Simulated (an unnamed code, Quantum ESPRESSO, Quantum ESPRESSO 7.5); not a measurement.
## Conductance against width: vacuum gaps between two Li(100) faces

Aim: how the conductance falls as the barrier grows, for vacuum gaps between two Li(100) faces.

Main program and level: Quantum ESPRESSO 7.5; plane-wave DFT, PBE, GBRV ultrasoft pseudopotentials (cross-check by the unnamed code with PAW datasets).

**1. The structure**

The cell holds 16 atoms: 16 Li. Its edges and angles: a = 3.440 Å, b = 3.440 Å, c = 29.300 Å, α = 90.0°, β = 90.0°, γ = 90.0°. It derives from Li. Regions: left lead, 8 atoms (8 Li); right lead, 8 atoms (8 Li). The structure is stacked along c, and the current runs across the ab planes.

**2. Ground state, 3.5 Å**

One periodic cell holds a stretch of lead, the junction and more lead; the atoms stay as built.

The input, j0.scf.in:

```
&control
  prefix = 'j0.scf'
  outdir = './out'
  pseudo_dir = './pseudo'
  calculation = 'scf'
  tprnfor = .true.
/
&system
  ibrav = 0
  nat = 16
  ntyp = 1
  ecutwfc = 40
  ecutrho = 200
  occupations = 'smearing'
  smearing = 'mv'
  degauss = 0.01
/
&electrons
  conv_thr = 1e-07
  mixing_beta = 0.25
  electron_maxstep = 120
  mixing_mode = 'local-TF'
/
ATOMIC_SPECIES
  Li  6.9400  li_pbe_v1.4.uspp.F.UPF
CELL_PARAMETERS angstrom
  3.44000000000000 0.00000000000000 0.00000000000000
  0.00000000000000 3.44000000000000 0.00000000000000
  0.00000000000000 0.00000000000000 29.30000000000000
ATOMIC_POSITIONS crystal
  Li  0.000000000000 0.000000000000 0.000000000000
  Li  0.500000000000 0.500000000000 0.058703071672
  Li  0.000000000000 0.000000000000 0.117406143345
  Li  0.500000000000 0.500000000000 0.176109215017
  Li  0.000000000000 0.000000000000 0.234812286689
  Li  0.500000000000 0.500000000000 0.293515358362
  Li  0.000000000000 0.000000000000 0.352218430034
  Li  0.500000000000 0.500000000000 0.410921501706
  Li  0.000000000000 0.000000000000 0.530375426621
  Li  0.500000000000 0.500000000000 0.589078498294
  Li  0.000000000000 0.000000000000 0.647781569966
  Li  0.500000000000 0.500000000000 0.706484641638
  Li  0.000000000000 0.000000000000 0.765187713311
  Li  0.500000000000 0.500000000000 0.823890784983
  Li  0.000000000000 0.000000000000 0.882593856655
  Li  0.500000000000 0.500000000000 0.941296928328
K_POINTS automatic
  7 7 1 0 0 0
```

Run with:

```console
> OMP_NUM_THREADS=1 mpirun -n 2 pw.x -nk 2 -in j0.scf.in > j0.scf.out
```

Log:

```text
Program PWSCF v.7.5 starts
[citation notice left out]

     Parallel version (MPI & OpenMP), running on       2 processor cores
     Number of MPI processes:                 2
     Threads/MPI process:                     1

     MPI processes distributed on     1 nodes
[...]
Current dimensions of program PWSCF are:
     Max number of different atomic species (ntypx) = 10
     Max number of k-points (npk) =  40000
     Max angular momentum in pseudopotentials (lmaxx) =  4
     Message from routine setup:
     using ibrav=0 with symmetry is DISCOURAGED, use correct ibrav instead

     K-points division:     npool     =       2
     Subspace diagonalization in iterative solution of the eigenvalue problem:
     a serial algorithm will be used

     G-vector sticks info
     --------------------
     sticks:   dense  smooth     PW     G-vecs:    dense   smooth      PW
     Sum         673     545    161               111921    79927   12993

     Using Slab Decomposition

     bravais-lattice index     =            0
     lattice parameter (alat)  =       6.5007  a.u.
     unit-cell volume          =    2339.8128 (a.u.)^3
     number of atoms/cell      =           16
     number of atomic types    =            1
     number of electrons       =        48.00
     number of Kohn-Sham states=           29
     kinetic-energy cutoff     =      40.0000  Ry
     charge density cutoff     =     200.0000  Ry
     scf convergence threshold =      1.0E-07
     mixing beta               =       0.2500
     number of iterations used =            8  local-TF  mixing
     Exchange-correlation=  SLA  PW   PBX  PBC
                           (   1   4   3   4   0   0   0)

     celldm(1)=   6.500658  celldm(2)=   0.000000  celldm(3)=   0.000000
     celldm(4)=   0.000000  celldm(5)=   0.000000  celldm(6)=   0.000000

     crystal axes: (cart. coord. in units of alat)
               a(1) = (   1.000000   0.000000   0.000000 )
               a(2) = (   0.000000   1.000000   0.000000 )
               a(3) = (   0.000000   0.000000   8.517442 )

     reciprocal axes: (cart. coord. in units 2 pi/alat)
               b(1) = (  1.000000  0.000000  0.000000 )
               b(2) = (  0.000000  1.000000  0.000000 )
               b(3) = (  0.000000  0.000000  0.117406 )

     PseudoPot. # 1 for Li read from file:
     ./pseudo/li_pbe_v1.4.uspp.F.UPF
     Pseudo is Ultrasoft, Zval =  3.0
     Generated by new atomic code, or converted to UPF format
     Using radial grid of  751 points,  5 beta functions with:
                l(1) =   0
                l(2) =   0
                l(3) =   0
                l(4) =   1
                l(5) =   1
     Q(r) pseudized with 10 coefficients,  rinner =    1.150   1.150   1.150

     atomic species   valence    mass     pseudopotential
     Li                3.00     6.94000     Li( 1.00)

      8 Sym. Ops. (no inversion) found

   Cartesian axes

     site n.     atom                  positions (alat units)
         1        Li     tau(   1) = (   0.0000000   0.0000000   0.0000000  )
         2        Li     tau(   2) = (   0.5000000   0.5000000   0.5000000  )
         3        Li     tau(   3) = (   0.0000000   0.0000000   1.0000000  )
         4        Li     tau(   4) = (   0.5000000   0.5000000   1.5000000  )
         5        Li     tau(   5) = (   0.0000000   0.0000000   2.0000000  )
         6        Li     tau(   6) = (   0.5000000   0.5000000   2.5000000  )
         7        Li     tau(   7) = (   0.0000000   0.0000000   3.0000000  )
         8        Li     tau(   8) = (   0.5000000   0.5000000   3.5000000  )
         9        Li     tau(   9) = (   0.0000000   0.0000000   4.5174419  )
        10        Li     tau(  10) = (   0.5000000   0.5000000   5.0174419  )
        11        Li     tau(  11) = (   0.0000000   0.0000000   5.5174419  )
        12        Li     tau(  12) = (   0.5000000   0.5000000   6.0174419  )
        13        Li     tau(  13) = (   0.0000000   0.0000000   6.5174419  )
        14        Li     tau(  14) = (   0.5000000   0.5000000   7.0174419  )
        15        Li     tau(  15) = (   0.0000000   0.0000000   7.5174419  )
        16        Li     tau(  16) = (   0.5000000   0.5000000   8.0174419  )

     number of k points=    10  Marzari-Vanderbilt smearing, width (Ry)=  0.0100
                       cart. coord. in units 2pi/alat
        k(    1) = (   0.0000000   0.0000000   0.0000000), wk =   0.0408163
        k(    2) = (   0.0000000   0.1428571   0.0000000), wk =   0.1632653
        k(    3) = (   0.0000000   0.2857143   0.0000000), wk =   0.1632653
        k(    4) = (   0.0000000   0.4285714   0.0000000), wk =   0.1632653
        k(    5) = (   0.1428571   0.1428571   0.0000000), wk =   0.1632653
        k(    6) = (   0.1428571   0.2857143   0.0000000), wk =   0.3265306
        k(    7) = (   0.1428571   0.4285714   0.0000000), wk =   0.3265306
        k(    8) = (   0.2857143   0.2857143   0.0000000), wk =   0.1632653
        k(    9) = (   0.2857143   0.4285714   0.0000000), wk =   0.3265306
        k(   10) = (   0.4285714   0.4285714   0.0000000), wk =   0.1632653

     Dense  grid:   111921 G-vectors     FFT dimensions: (  30,  30, 250)

     Smooth grid:    79927 G-vectors     FFT dimensions: (  27,  27, 225)

     Estimated max dynamical RAM per process >     195.28 MB

     Estimated total dynamical RAM >     363.24 MB

     Initial potential from superposition of free atoms

     starting charge      40.7881, renormalised to      48.0000
     Starting wfcs are   80 randomized atomic wfcs

     total cpu time spent up to now is        2.3 secs

     per-process dynamical memory:   116.7 Mb

     Self-consistent Calculation

     iteration #  1     ecut=    40.00 Ry     beta= 0.25
     Davidson diagonalization with overlap
     ethr =  1.00E-02,  avg # of iterations =  1.8

     total cpu time spent up to now is        4.6 secs

     total energy              =    -232.74141692 Ry
     estimated scf accuracy    <       2.84819143 Ry

     iteration #  2     ecut=    40.00 Ry     beta= 0.25
[...]
total energy              =    -231.44770520 Ry
     estimated scf accuracy    <       1.93893112 Ry

     iteration #  3     ecut=    40.00 Ry     beta= 0.25
[...]
total energy              =    -231.47027401 Ry
     estimated scf accuracy    <       0.12666399 Ry

     iteration #  4     ecut=    40.00 Ry     beta= 0.25
[...]
total energy              =    -231.51983770 Ry
     estimated scf accuracy    <       0.07953821 Ry

     iteration #  5     ecut=    40.00 Ry     beta= 0.25
[...]
total energy              =    -231.52789321 Ry
     estimated scf accuracy    <       0.02758570 Ry

     iteration #  6     ecut=    40.00 Ry     beta= 0.25
[...]
total energy              =    -231.52688539 Ry
     estimated scf accuracy    <       0.08976676 Ry

     iteration #  7     ecut=    40.00 Ry     beta= 0.25
[...]
total energy              =    -231.51738547 Ry
     estimated scf accuracy    <       0.04390913 Ry

     iteration #  8     ecut=    40.00 Ry     beta= 0.25
[...]
total energy              =    -231.51820311 Ry
     estimated scf accuracy    <       0.00618911 Ry

     iteration #  9     ecut=    40.00 Ry     beta= 0.25
[...]
total energy              =    -231.51859772 Ry
     estimated scf accuracy    <       0.00200922 Ry

     iteration # 10     ecut=    40.00 Ry     beta= 0.25
[...]
total energy              =    -231.51867009 Ry
     estimated scf accuracy    <       0.00149909 Ry

     iteration # 11     ecut=    40.00 Ry     beta= 0.25
[...]
total energy              =    -231.51868087 Ry
     estimated scf accuracy    <       0.00070557 Ry

     iteration # 12     ecut=    40.00 Ry     beta= 0.25
[...]
total energy              =    -231.51874493 Ry
     estimated scf accuracy    <       0.00086702 Ry

     iteration # 13     ecut=    40.00 Ry     beta= 0.25
[...]
total energy              =    -231.51875522 Ry
     estimated scf accuracy    <       0.00095958 Ry

     iteration # 14     ecut=    40.00 Ry     beta= 0.25
[...]
total energy              =    -231.51873926 Ry
     estimated scf accuracy    <       0.00103215 Ry

[...]
iteration # 20     ecut=    40.00 Ry     beta= 0.25
[...]
total energy              =    -231.51870394 Ry
     estimated scf accuracy    <       0.00004426 Ry

     iteration # 21     ecut=    40.00 Ry     beta= 0.25
[...]
total energy              =    -231.51869614 Ry
     estimated scf accuracy    <       0.00016879 Ry

     iteration # 22     ecut=    40.00 Ry     beta= 0.25
[...]
total energy              =    -231.51871094 Ry
     estimated scf accuracy    <       0.00007925 Ry

     iteration # 23     ecut=    40.00 Ry     beta= 0.25
[...]
total energy              =    -231.51871094 Ry
     estimated scf accuracy    <       0.00001995 Ry

     iteration # 24     ecut=    40.00 Ry     beta= 0.25
[...]
total energy              =    -231.51871212 Ry
     estimated scf accuracy    <       0.00000020 Ry

     iteration # 25     ecut=    40.00 Ry     beta= 0.25
[...]
total energy              =    -231.51871231 Ry
     estimated scf accuracy    <       0.00000187 Ry

     iteration # 26     ecut=    40.00 Ry     beta= 0.25
[...]
total energy              =    -231.51871229 Ry
     estimated scf accuracy    <       0.00000036 Ry

     iteration # 27     ecut=    40.00 Ry     beta= 0.25
[...]
End of self-consistent calculation

          k = 0.0000 0.0000 0.0000 ( 10087 PWs)   bands (ev):

   -46.4203 -46.4202 -45.8275 -45.8275 -45.8016 -45.8000 -45.7782 -45.7756
   -45.7741 -45.7629 -45.7622 -45.7614 -45.7570 -45.7570 -45.7374 -45.7374
    -2.8069  -2.6944  -2.5782  -2.2985  -2.1062  -1.5980  -1.3964  -0.5930
    -0.4851   0.6708   0.7113   2.1440   2.2978

          k = 0.0000 0.1429 0.0000 ( 10063 PWs)   bands (ev):

   -46.4200 -46.4199 -45.8271 -45.8270 -45.8003 -45.7991 -45.7771 -45.7747
   -45.7736 -45.7631 -45.7620 -45.7617 -45.7570 -45.7570 -45.7380 -45.7380
    -2.6134  -2.5012  -2.3839  -2.1065  -1.9113  -1.4091  -1.2013  -0.4121
    -0.2943   0.8455   0.8727   2.2767   2.4044

          k = 0.0000 0.2857 0.0000 ( 10005 PWs)   bands (ev):

   -46.4194 -46.4193 -45.8261 -45.8261 -45.7974 -45.7968 -45.7747 -45.7722
   -45.7720 -45.7651 -45.7621 -45.7621 -45.7565 -45.7565 -45.7397 -45.7397
    -2.0289  -1.9183  -1.7986  -1.5293  -1.3278  -0.8485  -0.6271   0.1025
     0.2425   1.2461   1.2487   2.1279   2.1855

          k = 0.0000 0.4286 0.0000 (  9989 PWs)   bands (ev):

   -46.4188 -46.4188 -45.8253 -45.8253 -45.7949 -45.7948 -45.7719 -45.7698
   -45.7698 -45.7684 -45.7631 -45.7631 -45.7554 -45.7554 -45.7413 -45.7413
    -1.0425  -0.9363  -0.8165  -0.5680  -0.3653   0.0465   0.2687   0.3601
     0.4535   0.5656   0.7463   0.7772   0.8939

          k = 0.1429 0.1429 0.0000 ( 10049 PWs)   bands (ev):

   -46.4197 -46.4196 -45.8267 -45.8266 -45.7992 -45.7982 -45.7762 -45.7738
   -45.7731 -45.7636 -45.7618 -45.7618 -45.7569 -45.7569 -45.7385 -45.7385
    -2.4202  -2.3082  -2.1895  -1.9137  -1.7154  -1.2179  -1.0039  -0.2259
    -0.0982   1.0324   1.0473   2.4455   2.5569

          k = 0.1429 0.2857 0.0000 ( 10013 PWs)   bands (ev):

   -46.4191 -46.4190 -45.8258 -45.8257 -45.7967 -45.7962 -45.7741 -45.7716
   -45.7715 -45.7655 -45.7620 -45.7620 -45.7562 -45.7562 -45.7398 -45.7398
    -1.8374  -1.7262  -1.6047  -1.3350  -1.1295  -0.6507  -0.4222   0.3060
     0.4563   1.4660   1.4783   2.2995   2.3498

[...]
the Fermi energy is     0.7711 ev

!    total energy              =    -231.51871230 Ry
     estimated scf accuracy    <       0.00000002 Ry
     smearing contrib. (-TS)   =      -0.00006155 Ry
     internal energy E=F+TS    =    -231.51865075 Ry

     The total energy is F=E-TS. E is the sum of the following terms:
     one-electron contribution =    -180.06993072 Ry
     hartree contribution      =      70.41127393 Ry
     xc contribution           =     -53.94428900 Ry
     ewald contribution        =     -67.91570496 Ry

     convergence has been achieved in  27 iterations

     Forces acting on atoms (cartesian axes, Ry/au):

     atom    1 type  1   force =     0.00000000    0.00000000   -0.00041721
     atom    2 type  1   force =     0.00000000    0.00000000    0.00010419
     atom    3 type  1   force =     0.00000000    0.00000000    0.00053888
     atom    4 type  1   force =     0.00000000    0.00000000    0.00020197
     atom    5 type  1   force =     0.00000000    0.00000000   -0.00026698
     atom    6 type  1   force =     0.00000000    0.00000000    0.00070759
     atom    7 type  1   force =     0.00000000    0.00000000   -0.00518530
     atom    8 type  1   force =     0.00000000    0.00000000    0.01248191
     atom    9 type  1   force =     0.00000000    0.00000000   -0.01243428
     atom   10 type  1   force =     0.00000000    0.00000000    0.00514350
     atom   11 type  1   force =     0.00000000    0.00000000   -0.00072172
     atom   12 type  1   force =     0.00000000    0.00000000    0.00031220
     atom   13 type  1   force =     0.00000000    0.00000000   -0.00023762
     atom   14 type  1   force =     0.00000000    0.00000000   -0.00055898
     atom   15 type  1   force =     0.00000000    0.00000000   -0.00005627
     atom   16 type  1   force =     0.00000000    0.00000000    0.00038812

     Total force =     0.019131     Total SCF correction =     0.000194

[...]
=------------------------------------------------------------------------------=
   JOB DONE.
=------------------------------------------------------------------------------=
```

Run time: 65 s. Hardware: 2 MPI ranks of Arm Neoverse V2, shared host; peak memory 0.38 GiB; 2.2 min of CPU time.

This step gave:

| Item | Value |
| --- | --- |
| free energy | -3149.9726 eV |
| Fermi energy | 0.7711 eV |

The run needed 27 iterations to bring the estimated error under 1e-07 Ry; the largest force on any atom, held or free, is 0.32 eV/Å.

[end of part 1 of 4]

[Logs are printed without paths, hosts, clocks, repeated set-up lines and the standing remarks that a program may print on its own settings, such as how far it seeks lower states.]

[Hosts, paths, dates, database ids (printed as entryN), source tags and the programs' standing remarks are cut or masked in the printed files.]

[Maps of the electrostatic potential energy from the unnamed code leave out the sawtooth potential of an applied field or a dipole correction, so their vacuum need not be flat; planar profiles and work functions include it.]
